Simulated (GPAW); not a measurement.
**A GW run on Mg3TeS2 (ordered alloy, started on the rocksalt lattice) (P-3m1) in GPAW, with inputs changed**

Aim: change inputs of a GW run on Mg3TeS2 (ordered alloy, started on the rocksalt lattice) (P-3m1) and see what moves.

Method: LDA and many-body steps on it, plane waves, in GPAW 26.7.0.

Report form: the programs' logs are mostly left out.

The structure was built from a prototype and need not be the compound's stable phase.

**1. The starting structure**

Symmetry: P-3m1, No. 164, trigonal system. The conventional cell has a = 3.801 Å, b = 3.801 Å, c = 9.299 Å, α = 90.00°, β = 90.00°, γ = 120.00°. Nearest to S lie 6 Mg at 2.62 Å. Nearest to Mg lie 6 S at 2.62 Å. Nearest to Mg lie 3 S at 2.62 Å and 3 Te at 2.83 Å. Nearest to Te lie 6 Mg at 2.83 Å. Farther neighbours and most contacts between anions are not listed.

Structure file:

```cif
data_structure
_symmetry_space_group_name_H-M 'P 1'
_symmetry_Int_Tables_number 1
_cell_length_a 3.8012
_cell_length_b 3.8012
_cell_length_c 9.2994
_cell_angle_alpha 90.000
_cell_angle_beta 90.000
_cell_angle_gamma 120.000
_cell_volume 116.37
loop_
_atom_site_label
_atom_site_type_symbol
_atom_site_fract_x
_atom_site_fract_y
_atom_site_fract_z
_atom_site_occupancy
S1 S 0.66667 0.33333 0.65432 1
Mg2 Mg 0.00000 0.00000 0.50000 1
S3 S 0.33333 0.66667 0.34568 1
Mg4 Mg 0.66667 0.33333 0.19172 1
Te5 Te 0.00000 0.00000 0.00000 1
Mg6 Mg 0.33333 0.66667 0.80828 1
```

The structure was relaxed with LDA. The structure type comes from a generator and need not be one that this composition takes. The runs that relaxed it are not among those shown. Spin-orbit coupling is left out unless a step names it.

**2. Base**

This step: GPAW 26.7.0; G0W0 on LDA, plane waves, PAW.

Now the one-shot GW correction: screening in the RPA, then the self-energy of the levels asked for.

run.py reads:

```python
import json
import numpy as np
from gpaw.mpi import world
from gpaw.response.g0w0 import G0W0

gw = G0W0('full.gpw',
    filename='gw',
    kpts=[0, 2],
    bands=(22, 26),
    ecut=39,
    nbands=64,
    integrate_gamma='WS',
    ppa=True)
gw.calculate()
res = {mode: {k: v for k, v in r.items() if k != 'sigma_eskwn'}
       for mode, r in gw.all_results.items()}

if world.rank == 0:
    with open('result.json', 'w') as f:
        json.dump(res, f, default=lambda x: x.tolist())
```

Started as:

```console
$ mpirun -n 8 gpaw python run.py
```

The job ended after 7.9 s (8 MPI ranks of Arm Neoverse V1, shared host; peak memory 2.4 GiB).

This step gave:

```
G0W0 gap on the points computed              : 1.885 eV
least direct G0W0 gap on the computed points : 1.885 eV
Z at the valence top                         : 0.8106
Z at the conduction bottom                   : 0.8162
starting gap on the mesh                     : 1.021 eV
k of the valence top                         : 0, 0, 0
k of the conduction bottom                   : 0, 0, 0
```

The gap on the mesh goes from 1.02 eV to 1.88 eV, a correction of +0.86 eV.

**3. Low response cutoff**

run.py: that of step 2 with these lines changed.

```diff
@@ -9,4 +9,4 @@
     bands=(22, 26),
-    ecut=39,
-    nbands=64,
+    ecut=30,
+    nbands=99,
     integrate_gamma='WS',
```

Started as:

```console
$ mpirun -n 8 gpaw python run.py
```

Run time: 9.9 s. Hardware: 8 MPI ranks; peak memory 2.8 GiB.

This step gave:

* G0W0 gap on the points computed: 1.797 eV
* least direct G0W0 gap on the computed points: 1.797 eV
* Z at the valence top: 0.8098
* Z at the conduction bottom: 0.8151
* starting gap on the mesh: 1.021 eV
* k of the valence top: 0, 0, 0
* k of the conduction bottom: 0, 0, 0

**4. Point outside the list**

run.py: that of step 3 with these lines changed.

```diff
@@ -7,5 +7,5 @@
     filename='gw',
-    kpts=[0, 2],
+    kpts=[11],
     bands=(22, 26),
-    ecut=30,
+    ecut=52,
     nbands=99,
```

Started as:

```console
$ mpirun -n 8 gpaw python run.py
```

Elapsed: 12 s, on 8 MPI ranks; peak memory 1.1 GiB.

The run stopped with an error after 12 s.

The program's words: IndexError: index 11 is out of bounds for axis 0 with size 6

The fault put into this input: point outside the list.

**5. Side by side**

Times are wall times on 8 MPI ranks of Arm Neoverse V1, shared host, good to a factor of about two.

| run | mesh | bands | screening cutoff (eV) | DFT gap (eV) | gap on the mesh (eV) | direct (eV) | time |
| --- | --- | --- | --- | --- | --- | --- | --- |
| base | 3×3×2 | 64 | 39 | 1.021 | 1.885 | 1.885 | 7.9 s |
| low response cutoff | 3×3×2 | 99 | 30 | 1.021 | 1.797 | 1.797 | 9.9 s |

**6. Outcome**

| Quantity | Value |
| --- | --- |
| base | 1.885 eV |
| low response cutoff | 1.797 eV |
| known limits | not at the basis limit; no spin-orbit coupling; coarse k mesh |

Low response cutoff: −0.088 eV against base (keys changed: ecut_chi and nbands; the shift is their joint effect). Bands and cutoff are finite, so the gap is not at the basis limit. The miss can reach some tenths of an eV and take either sign; the mesh is an error of its own. These stock PAW sets were not made for GW; the filled d or f shell of Te lies in the frozen core, which bears on start and correction. In the G0W0 runs levels were corrected at 2 k points alone, so a gap called «on the mesh» is the least over those, and an edge elsewhere would be missed. A denser mesh or path gives a starting gap of 0.17 eV: the GW mesh misses a band edge, so its gaps are not the fundamental one. The 3×3×2 mesh is coarse for this cell, which bears on the long-range parts of exchange and screening. The many-body steps are scalar-relativistic: spin-orbit coupling is not in them.

[Paths, hosts, dates, memory and timing lines, banners, echoed tables and standing remarks are left out of the program output.]

[Logs are printed without paths, hosts, clocks, repeated set-up lines and the standing remarks that a program may print on its own settings, such as how far it seeks lower states.]

[Runs of the session that timed out or met a known fault of the program may be left out.]

[Hosts, paths, dates, database ids (printed as entryN), source tags and the programs' standing remarks are cut or masked in the printed files.]
